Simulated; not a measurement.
# 3-layer 1T-ZnBr2 (AA) in a perpendicular field

What dipole does a perpendicular field induce in the 3-layer 1T-ZnBr2 (AA), and does the gap follow? A positive field points along +c.

Main program and level: unnamed code; plane-wave DFT, LDA, built-in PAW, in the first sound run; inputs show where later runs differ.

**1. Starting point**

The cell holds 9 atoms: 6 Br and 3 Zn. Its edges and angles: a = 3.315 Å, b = 3.315 Å, c = 60.780 Å, α = 90.0°, β = 90.0°, γ = 120.0°. Regions: layer 1: 1T-ZnBr2, 3 atoms (2 Br and 1 Zn); layer 2: 1T-ZnBr2, 3 atoms (2 Br and 1 Zn); layer 3: 1T-ZnBr2, 3 atoms (2 Br and 1 Zn). Vacuum lies along c.

As a file:

```cif
data_structure
_symmetry_space_group_name_H-M 'P 1'
_symmetry_Int_Tables_number 1
_cell_length_a 3.3146
_cell_length_b 3.3146
_cell_length_c 60.7799
_cell_angle_alpha 90.000
_cell_angle_beta 90.000
_cell_angle_gamma 120.000
_cell_volume 578.30
loop_
_atom_site_label
_atom_site_type_symbol
_atom_site_fract_x
_atom_site_fract_y
_atom_site_fract_z
_atom_site_occupancy
Br1 Br 0.66667 0.33333 0.37759 1
Zn2 Zn 0.00000 0.00000 0.40084 1
Br3 Br 0.33333 0.66667 0.42410 1
Br4 Br 0.66667 0.33333 0.47675 1
Zn5 Zn 0.00000 0.00000 0.50000 1
Br6 Br 0.33333 0.66667 0.52325 1
Br7 Br 0.66667 0.33333 0.57590 1
Zn8 Zn 0.00000 0.00000 0.59916 1
Br9 Br 0.33333 0.66667 0.62241 1
```

**2. Relaxing the slab**

The starting cell is a guess, so the in-plane lattice and the atoms are relaxed first, with the slab cut off from its images along the normal.

The input, input.yaml:

```yaml
crystal:
  lattice:
    - [3.314594, 0.0, 0.0]
    - [-1.657297, 2.8705226072, 0.0]
    - [0.0, 0.0, 60.7798983108]
  atoms:
    - { symbol: Br, position: [0.6666666667, 0.3333333333, 0.3775919447] }
    - { symbol: Zn, position: [0.0, 0.0, 0.4008449679] }
    - { symbol: Br, position: [0.3333333333, 0.6666666667, 0.424097991] }
    - { symbol: Br, position: [0.6666666667, 0.3333333333, 0.4767469768] }
    - { symbol: Zn, position: [0.0, 0.0, 0.5] }
    - { symbol: Br, position: [0.3333333333, 0.6666666667, 0.5232530232] }
    - { symbol: Br, position: [0.6666666667, 0.3333333333, 0.575902009] }
    - { symbol: Zn, position: [0.0, 0.0, 0.5991550321] }
    - { symbol: Br, position: [0.3333333333, 0.6666666667, 0.6224080553] }
  periodic: [true, true, false]
kpoints:
  mp_grid: { grid: [12, 12, 1] }
hamiltonian:
  xc: lda
scf:
  occupations: { method: fermi_dirac, width: 0.05 }
  convergence: { dr2_threshold: 1.0e-09 }
relax:
  f_tol: 0.004
  max_steps: 90
  cell: {}
output:
  write_potential: true
  write_density: true
  volumetric_format: npy
```

On the command line:

```
$ dft run input.yaml --threads 4 --pin off --max-ram 12288MiB --backend cpu --events-out ev --progress --plain --runs-dir out
```

Numbers of over 12 decimals in the logs are rounded to 6 here.

Output:

```text
Warning: relax.cell: scf.convergence.dr2_threshold = 1e-9 eV is looser than the 1.45393605907e-10 eV advised for a relaxation that steers and ends on the stress (1e-10 eV for each atom of the cell: 9, times the square of relax.cell.stress_2d_tol = 0.05 N/m over 24.9 Å (the atoms' height at the walk's start and 5 Å past either face), 2.010e-2 GPa, over a crystal's default 0.05). What an SCF threshold leaves in a stress goes as its square root, and in the free energy as the threshold itself, and one threshold admits the most on a small cell: [figures from the program's tests cut] Set scf.convergence.dr2_threshold to 1.45393605907e-10 eV or tighter. [rest of the remark cut]
Engine: dft, x86_64-unknown-linux-gnu
Pseudopotentials: kind: paw
Pseudopotential: Br, paw, valence charge 7, recommended cutoff 420 eV (normal), Br.paw
Pseudopotential: Zn, paw, valence charge 12, recommended cutoff 420 eV (normal), Zn.paw
Functional definition: SPW92
  exchange = slater_x
  correlation = pw_c
Crystal: 9 atoms, lattice volume = 578.297 Å³
Basis set: ecut = 420 eV, 11495 PW (Γ)
Bands: 48, of which v1, the nominal top of the filled ones, is band 39 counted from 1 (38 counted from 0)
Symmetry: 12 space group operations
Space group: P-3m1 (ITA 164), of the structure as read, at distance tolerance 8.3e-5 Å
k-points: 19 of 144
Non-local potential: Br, projectors of the file, l = 0: 2, l = 1: 2, l = 2: 2
Non-local potential: Zn, projectors of the file, l = 0: 2, l = 1: 2, l = 2: 3, l = 3: 1
PAW form: soft (Blöchl's): semilocal exchange-correlation on the pseudo side does not see the compensation charge
PAW frozen core: Br, regenerated for the run's functional, and the local potential with it (the file was generated under x = pbe(κ = 0.804, μ = 0.219515), c = pbe(β = 0.066725))
PAW frozen core: Zn, regenerated for the run's functional, and the local potential with it (the file was generated under x = pbe(κ = 0.804, μ = 0.219515), c = pbe(β = 0.066725))
PAW one-centre angular grid: Br, 110 points (default); XC on 64 Gauss nodes
PAW one-centre angular grid: Zn, 590 points (default); XC on 64 Gauss nodes
Initial density: superposition of atomic densities (neutral atoms: chi_scale 0, normalization atom), corrected by the library's trained network
Initial wavefunctions: pseudopotential atomic-orbital guess
Functional: x = slater, c = lda
SCF iter   1: F=—  HF=-25906.326355 eV  |F-HF|=—  |Δ(HF+E_count)|=         —  Δρ=3.75e-3  dr2=3.66e-2  ethr=1.77e-3  ⟨swp⟩=20.6  Hψ=8052  notcnv=0  defer=13
preconditioner: auto → Resta (q_TF=auto, 1.954 Å⁻¹)  ε∞=2.2  [insulator: Δε(μ)=3.019 eV  Ē_g=12.252 eV  σ=0.050 eV  W_gap=1.00  n_scr=36 (ndim 8)  ℏωp=13.6 eV  f_vac=0.693  D(μ)=0.00/eV (n_scr^D=0)  ε∞_Penn≈2.2  vacuum switching on, ρ_ref=1.1e-2 e/Å³]
SCF iter   2: F=—  HF=-25906.320337 eV  |F-HF|=—  |Δ(HF+E_count)|=   6.02e-3  Δρ=1.27e-3  dr2=6.16e-3  ethr=4.69e-5  ⟨swp⟩=3.3  Hψ=2598  notcnv=0  defer=57
SCF iter   3: F=—  HF=-25906.319110 eV  |F-HF|=—  |Δ(HF+E_count)|=   1.23e-3  Δρ=9.99e-4  dr2=2.74e-3  ethr=7.90e-6  ⟨swp⟩=2.9  Hψ=1892  notcnv=0  defer=57
SCF iter   4: F=—  HF=-25906.318612 eV  |F-HF|=—  |Δ(HF+E_count)|=   4.97e-4  Δρ=1.03e-4  dr2=3.55e-5  ethr=3.51e-6  ⟨swp⟩=2.9  Hψ=1911  notcnv=0  defer=57
SCF iter   5: F=—  HF=-25906.318595 eV  |F-HF|=—  |Δ(HF+E_count)|=   1.73e-5  Δρ=2.43e-5  dr2=3.58e-6  ethr=4.55e-8  ⟨swp⟩=3.5  Hψ=2396  notcnv=0  defer=57
SCF iter   6: F=—  HF=-25906.318618 eV  |F-HF|=—  |Δ(HF+E_count)|=   2.27e-5  Δρ=1.17e-5  dr2=1.94e-6  ethr=4.59e-9  ⟨swp⟩=2.8  Hψ=1954  notcnv=0  defer=58
SCF iter   7: F=—  HF=-25906.318618 eV  |F-HF|=—  |Δ(HF+E_count)|=   2.55e-7  Δρ=3.93e-6  dr2=1.98e-7  ethr=2.49e-9  ⟨swp⟩=3.3  Hψ=1759  notcnv=0  defer=58
SCF iter   8: F=—  HF=-25906.318617 eV  |F-HF|=—  |Δ(HF+E_count)|=   3.37e-8  Δρ=1.09e-6  dr2=6.37e-9  ethr=2.53e-10  ⟨swp⟩=3.3  Hψ=2000  notcnv=0  defer=58
SCF iter   9: F=-25906.318617 eV  HF=-25906.318617 eV  |F-HF|=8.80e-10  |Δ(HF+E_count)|=   1.55e-9  Δρ=3.99e-7  dr2=6.69e-10  ethr=1.28e-12  ⟨swp⟩=12.8  Hψ=9114  notcnv=0
SCF 1 converged in 9 iterations: F = -25906.318617 eV  dr2 = 6.69e-10
  greatest PAW one-centre occupation: 0.991 electrons in one spin orbital (limit 2), on the Zn atom at site 7 (counted from 0), in its partial waves of l = 2
relax step   1: F+E_penalty+E_count = -25906.31861748 eV  Δ(F+E_penalty+E_count) = +0.000e0 eV  max|allowed force component| = 2.100e0 eV/Å  Δτ_max = 0.0000 Å  P = +44.715 N/m  Ω = 578.297 Å³  fix = [c, alpha, beta]  reactions: c +0.000 N/m  (9 SCF iters, accepted)
Crystal: 9 atoms, lattice volume = 635.986 Å³
Basis set: ecut = 420 eV, 12377 PW (Γ)
Initial density: handed on by an earlier stage of this run
Initial wavefunctions: those handed on with the density
iter 1 solved again at ethr=8.42e-5 eV; its pass at ethr=3.10e-3 eV (dr2=6.57e-2 eV) is discarded
SCF iter   1: F=—  HF=-25908.484463 eV  |F-HF|=—  |Δ(HF+E_count)|=         —  Δρ=2.55e-3  dr2=6.54e-2  ethr=8.42e-5  ⟨swp⟩=4.3  Hψ=7597  notcnv=0
preconditioner: auto → Resta (q_TF=auto, 1.923 Å⁻¹)  ε∞=2.2  [insulator: Δε(μ)=3.093 eV  Ē_g=11.681 eV  σ=0.050 eV  W_gap=1.00  n_scr=36 (ndim 8)  ℏωp=13.0 eV  f_vac=0.692  D(μ)=0.00/eV (n_scr^D=0)  ε∞_Penn≈2.2  vacuum switching on, ρ_ref=9.9e-3 e/Å³]
SCF iter   2: F=—  HF=-25908.464313 eV  |F-HF|=—  |Δ(HF+E_count)|=   2.01e-2  Δρ=1.16e-3  dr2=7.68e-3  ethr=8.38e-5  ⟨swp⟩=2.7  Hψ=1422  notcnv=0  defer=1
SCF iter   3: F=—  HF=-25908.462879 eV  |F-HF|=—  |Δ(HF+E_count)|=   1.43e-3  Δρ=3.42e-4  dr2=8.45e-4  ethr=9.84e-6  ⟨swp⟩=2.4  Hψ=1849  notcnv=0  defer=1
SCF iter   4: F=—  HF=-25908.462758 eV  |F-HF|=—  |Δ(HF+E_count)|=   1.22e-4  Δρ=2.09e-4  dr2=2.38e-4  ethr=1.08e-6  ⟨swp⟩=2.7  Hψ=2076  notcnv=0  defer=1
SCF iter   5: F=—  HF=-25908.462681 eV  |F-HF|=—  |Δ(HF+E_count)|=   7.66e-5  Δρ=5.12e-5  dr2=1.73e-5  ethr=3.05e-7  ⟨swp⟩=2.2  Hψ=1630  notcnv=0  defer=1
SCF iter   6: F=—  HF=-25908.462679 eV  |F-HF|=—  |Δ(HF+E_count)|=   1.92e-6  Δρ=1.46e-5  dr2=1.65e-6  ethr=2.21e-8  ⟨swp⟩=3.2  Hψ=2283  notcnv=0  defer=1
SCF iter   7: F=—  HF=-25908.462705 eV  |F-HF|=—  |Δ(HF+E_count)|=   2.57e-5  Δρ=7.75e-6  dr2=1.13e-6  ethr=2.12e-9  ⟨swp⟩=2.8  Hψ=1962  notcnv=0  defer=1
SCF iter   8: F=—  HF=-25908.462705 eV  |F-HF|=—  |Δ(HF+E_count)|=   2.25e-7  Δρ=1.64e-6  dr2=1.44e-8  ethr=1.45e-9  ⟨swp⟩=2.8  Hψ=1722  notcnv=0  defer=1
SCF iter   9: F=—  HF=-25908.462705 eV  |F-HF|=—  |Δ(HF+E_count)|=   3.75e-9  Δρ=7.63e-7  dr2=4.66e-9  ethr=1.85e-11  ⟨swp⟩=3.0  Hψ=2317  notcnv=0  defer=1
[...]
relax step   5: F+E_penalty+E_count = -25908.93794201 eV  Δ(F+E_penalty+E_count) = -2.268e-4 eV  max|allowed force component| = 3.126e-3 eV/Å  Δτ_max = 0.0054 Å  P = +0.039 N/m  Ω = 703.553 Å³  energy of the carried Pulay correction = -1.731e-2 eV  fix = [c, alpha, beta]  reactions: c +0.000 N/m  (7 SCF iters, accepted)
[...]
relax step   6: F+E_penalty+E_count = -25908.96201562 eV  Δ(F+E_penalty+E_count) = -2.407e-2 eV  max|allowed force component| = 3.621e-3 eV/Å  Δτ_max = 0.0000 Å  P = +0.337 N/m  Ω = 703.553 Å³  fix = [c, alpha, beta]  reactions: c +0.000 N/m  stress off target by 3.37e-1 N/m on what of the cell is left free  SCF on the basis re-selected at this cell (its energy is not comparable with the rows above)  (7 SCF iters)
[...]
relax step   7: F+E_penalty+E_count = -25908.96228137 eV  Δ(F+E_penalty+E_count) = -2.658e-4 eV  max|allowed force component| = 9.734e-4 eV/Å  Δτ_max = 0.0036 Å  P = +0.044 N/m  Ω = 705.809 Å³  energy of the carried Pulay correction = -1.999e-4 eV  fix = [c, alpha, beta]  reactions: c +0.000 N/m  (7 SCF iters, accepted)
[...]
relax step   8: F+E_penalty+E_count = -25908.96226093 eV  Δ(F+E_penalty+E_count) = +2.044e-5 eV  max|allowed force component| = 8.128e-4 eV/Å  Δτ_max = 0.0058 Å  P = -0.002 N/m  Ω = 706.229 Å³  energy of the carried Pulay correction = -2.374e-4 eV  fix = [c, alpha, beta]  reactions: c -0.000 N/m  (6 SCF iters, accepted)
iter 1 solved again at ethr=1.50e-6 eV; its pass at ethr=3.10e-3 eV (dr2=1.17e-3 eV) is discarded
SCF iter   1: F=—  HF=-25908.960767 eV  |F-HF|=—  |Δ(HF+E_count)|=         —  Δρ=6.88e-5  dr2=7.33e-7  ethr=1.50e-6  ⟨swp⟩=5.2  Hψ=10926  notcnv=0
eigensolver tolerance schedule: the retry pair's looser diagonalisation over-reported the residual by 1596.23 of it (diagonalisation noise at 3.41 of the residual, at the tolerance the schedule requests for it); recorded, not acted on — ethr = c·dr2/N_el stays at c = 1.0e-1
preconditioner: auto → Resta (q_TF=auto, 1.890 Å⁻¹)  ε∞=2.2  [insulator: Δε(μ)=3.281 eV  Ē_g=11.318 eV  σ=0.050 eV  W_gap=1.00  n_scr=36 (ndim 8)  ℏωp=12.3 eV  f_vac=0.692  D(μ)=0.00/eV (n_scr^D=0)  ε∞_Penn≈2.2  vacuum switching on, ρ_ref=9.3e-3 e/Å³]
SCF iter   2: F=—  HF=-25908.961875 eV  |F-HF|=—  |Δ(HF+E_count)|=   1.11e-3  Δρ=3.45e-5  dr2=1.82e-7  ethr=9.40e-10  ⟨swp⟩=4.9  Hψ=3305  notcnv=0
SCF iter   3: F=—  HF=-25908.962487 eV  |F-HF|=—  |Δ(HF+E_count)|=   6.12e-4  Δρ=2.90e-6  dr2=4.21e-8  ethr=2.33e-10  ⟨swp⟩=2.7  Hψ=1773  notcnv=0
SCF iter   4: F=—  HF=-25908.962499 eV  |F-HF|=—  |Δ(HF+E_count)|=   1.15e-5  Δρ=7.65e-7  dr2=1.95e-9  ethr=5.40e-11  ⟨swp⟩=3.0  Hψ=2021  notcnv=0
iter 5 met the thresholds in force, and the SCF goes on: an eigenvalue changes by 3.91 meV, over its tolerance of 1.06 meV (output.eigenvalues, Limitations)
SCF iter   5: F=-25908.962502 eV  HF=-25908.962501 eV  |F-HF|=2.52e-7  |Δ(HF+E_count)|=   2.72e-6  Δρ=2.28e-7  dr2=2.37e-10  ethr=1.28e-12  ⟨swp⟩=21.6  Hψ=8915  notcnv=0
SCF iter   6: F=-25908.962502 eV  HF=-25908.962502 eV  |F-HF|=1.94e-8  |Δ(HF+E_count)|=   2.33e-7  Δρ=6.92e-8  dr2=6.38e-11  ethr=1.00e-12  ⟨swp⟩=7.8  Hψ=6877  notcnv=0
SCF 9 converged in 6 iterations: F = -25908.962502 eV  dr2 = 6.38e-11
relax step   9: F+E_penalty+E_count = -25908.96250162 eV  Δ(F+E_penalty+E_count) = -2.407e-4 eV  max|allowed force component| = 8.608e-4 eV/Å  Δτ_max = 0.0000 Å  P = -0.004 N/m  Ω = 706.229 Å³  fix = [c, alpha, beta]  reactions: c -0.000 N/m  stress off target by 3.70e-3 N/m on what of the cell is left free  SCF on the basis re-selected at this cell (its energy is not comparable with the rows above)  (6 SCF iters)
basis re-selected at this cell: Δ(F+E_penalty+E_count) = -2.407e-4 eV, ΔP = -0.002 N/m vs the last step (what re-selecting the basis moved, of the pressure what is left beyond the Pulay correction that the steps carried, after the strain that the cell walked since its last selection, with what the two solves' SCF thresholds leave and, on support functions, any second-order correction that the steps lacked; it is no m [...]
WARN: The output density's exchange-correlation potential varies sharply where the density is thin. Do not read a vacuum level from v_tot or v_xc, or from such a field of the output density. On a cell that repeats whose density bears no net charge and no dipole along the vacuum's axis use v_es (v_loc + v_h of the components); under efield.dipole_correction with no amplitude use v_es + v_field, which holds any externa [...]
SCF converged after 6 iterations
an eigenvalue changed by more than its tolerance at an iteration that met the thresholds in force, so the SCF went on 1 time: the last check found none over its tolerance
Free energy (F): -25908.962502 eV
Harris-Foulkes:  -25908.962502 eV  (|F-HF|=1.94e-8)
Internal energy: -25908.962502 eV  (E = F + TS)
E sigma→0 (E₀):  -25908.962502 eV
Fermi energy:    -5.329768 eV
--- Per-component energies (eV) ---
  E_band       = -954.868441
  E_kinetic    = 1200.868858
  E_local      = -450206.851907  (includes V_loc(G=0)·N_el)
  E_nonlocal   = 2293.737041
  E_hartree    = 223916.193465
  E_xc         = -1972.078568
  E_vxc        = -787.775860  (∫ρ·V_xc dr)
  E_paw        = -18245.160297  (= ΣΔE_a)
  E_vpaw       = -1287.233519  (= ΣTr[D̂ρ^β])
  E_aug_tail   = -0.001100  (compensation charges beyond the density's cutoff)
  E_ewald      = 217098.419515
  E_core_change = 5.910492  (= ΣΔE_core)
  E_smearing   = -0.000000  (= −TS)
  E_closure    = -0.000000  (closes the sum)
  Σ components = -25908.962502   (vs F -25908.962502, Δ=0.00e0)
--- Forces (eV/Å), atoms counted from 1 ---
  atom   1  Br     0.00000000     0.00000000    -0.00011378
  atom   2  Zn    -0.00000000    -0.00000000     0.00057071
  atom   3  Br    -0.00000000     0.00000000    -0.00055075
  atom   4  Br     0.00000000    -0.00000000     0.00086081
  atom   5  Zn     0.00000000     0.00000000     0.00000000
  atom   6  Br    -0.00000000    -0.00000000    -0.00086081
  atom   7  Br     0.00000000    -0.00000000     0.00055075
  atom   8  Zn     0.00000000     0.00000000    -0.00057071
  atom   9  Br    -0.00000000     0.00000000     0.00011378
  max |Σ_I F_I| component: 3.70e-17 eV/Å
--- 2D stress c σ (N/m, compression-positive) ---
       -0.003700       0.000000      -0.000000
       -0.000000      -0.003700      -0.000000
       -0.000000      -0.000000      -0.000000
  P = ½ c Tr σ = -0.0037 N/m
--- Band table (eV; the first three rows and the last of 19) ---
  k-point 0: bands = [... 35 lower, -7.0681, -7.0681, -7.0295, -7.0295, -3.7159, -3.2726, -2.7375, -1.6868 (-1.6868°), ... 5 higher]
  k-point 1: bands = [... 35 lower, -7.2691, -7.1061, -7.0506, -7.0051, -3.3341, -2.9833, -2.5544, -1.3094 (-1.3094°), ... 5 higher]
  k-point 2: bands = [... 35 lower, -7.3291, -7.1411, -7.0691, -7.0080, -2.6947, -2.5564, -2.3774, -0.9036 (-0.9036°), ... 5 higher]
  k-point 18: bands = [... 35 lower, -7.7800, -7.7800, -7.4895, -7.4895, -3.0671, -2.7409, -2.4152, 0.0367, ... 5 higher]
  ° read free of the cell's end (the report's vacuum.weakly_bound_levels)
--- Relaxed structure (7 steps of the walk, 7 accepted, 2 SCFs on fresh bases) ---
  F+E_penalty+E_count = -25908.96250162 eV   max|allowed force component| = 8.608e-4 eV/Å   (the final SCF, on the basis selected at the relaxed cell)
  cell:  # Å, volume = 706.2286 Å³
    - [3.662919, 0.0, 0]
    - [-1.831460, 3.172181, 0]
    - [0, 0, 60.7798983108]
  atoms:
    - { symbol: Br, position: [0.666667, 0.333333, 0.376445] }
    - { symbol: Zn, position: [0, 0, 0.400397] }
    - { symbol: Br, position: [0.333333, 0.666667, 0.424390] }
    - { symbol: Br, position: [0.666667, 0.333333, 0.476017] }
    - { symbol: Zn, position: [0, 0, 0.5] }
    - { symbol: Br, position: [0.333333, 0.666667, 0.523983] }
    - { symbol: Br, position: [0.666667, 0.333333, 0.575610] }
    - { symbol: Zn, position: [0, 0, 0.599603] }
    - { symbol: Br, position: [0.333333, 0.666667, 0.623555] }
```

Wall time 87 s (4 threads of Intel Xeon Platinum 8259CL at 2.50GHz (Skylake/Cascade Lake), shared host); peak memory 1.6 GiB.

The steps of the relaxation:

| step | energy less that of the first step (eV) | largest force component (eV/Å) | volume (Å³) |
| --- | --- | --- | --- |
| 1 | 0.0000 | 2.0995 | 578.30 |
| 2 | -2.1441 | 0.5178 | 635.99 |
| 3 | -2.5557 | 0.4308 | 695.08 |
| 4 | -2.6191 | 0.0284 | 702.38 |
| 5 | -2.6193 | 0.0031 | 703.55 |
| 6* | -2.6434 | 0.0036 | 703.55 |
| 7 | -2.6437 | 0.0010 | 705.81 |
| 8 | -2.6436 | 0.0008 | 706.23 |
| 9* | -2.6439 | 0.0009 | 706.23 |

Relaxation steps marked * repeat the geometry before them on a plane-wave basis chosen anew for their cell, so energy and pressure can jump there.

The run keeps the 12 symmetry operations that it works with, so distortions that break them were not tested.

| cell as run | before | after | change |
| --- | --- | --- | --- |
| a (Å) | 3.315 | 3.663 | +10.5 % |
| b (Å) | 3.315 | 3.663 | +10.5 % |

The atoms that moved most (Å, along periodic axes as changes of fractional coordinates times the final cell, across vacuum about the mean position):

| atom | dx | dy | dz | length |
| --- | --- | --- | --- | --- |
| Br9 | 0.000 | 0.000 | 0.070 | 0.070 |
| Br1 | 0.000 | 0.000 | -0.070 | 0.070 |
| Br6 | 0.000 | 0.000 | 0.044 | 0.044 |
| Br4 | 0.000 | 0.000 | -0.044 | 0.044 |
| Zn8 | 0.000 | 0.000 | 0.027 | 0.027 |
| Zn2 | 0.000 | 0.000 | -0.027 | 0.027 |
| Br3 | 0.000 | 0.000 | 0.018 | 0.018 |
| Br7 | 0.000 | 0.000 | -0.018 | 0.018 |

The relaxed structure:

```cif
data_structure
_symmetry_space_group_name_H-M 'P 1'
_symmetry_Int_Tables_number 1
_cell_length_a 3.6629
_cell_length_b 3.6629
_cell_length_c 60.7799
_cell_angle_alpha 90.000
_cell_angle_beta 90.000
_cell_angle_gamma 120.000
_cell_volume 706.23
loop_
_atom_site_label
_atom_site_type_symbol
_atom_site_fract_x
_atom_site_fract_y
_atom_site_fract_z
_atom_site_occupancy
Br1 Br 0.66667 0.33333 0.37644 1
Zn2 Zn 0.00000 0.00000 0.40040 1
Br3 Br 0.33333 0.66667 0.42439 1
Br4 Br 0.66667 0.33333 0.47602 1
Zn5 Zn 0.00000 0.00000 0.50000 1
Br6 Br 0.33333 0.66667 0.52398 1
Br7 Br 0.66667 0.33333 0.57561 1
Zn8 Zn 0.00000 0.00000 0.59960 1
Br9 Br 0.33333 0.66667 0.62356 1
```

Numbers from this step:

```
gap on the k-mesh : 3.281 eV
```

The lattice constant a goes from 3.315 to 3.663 Å.

(Part 1 of 4 ends here.)

[Logs are printed without paths, hosts, clocks, repeated set-up lines and the standing remarks that a program may print on its own settings, such as how far it seeks lower states.]

[Hosts, paths, dates, database ids (printed as entryN), source tags and the programs' standing remarks are cut or masked in the printed files.]

[Maps of the electrostatic potential energy from the program leave out the sawtooth potential of an applied field or a dipole correction, so their vacuum need not be flat; planar profiles and work functions include it.]
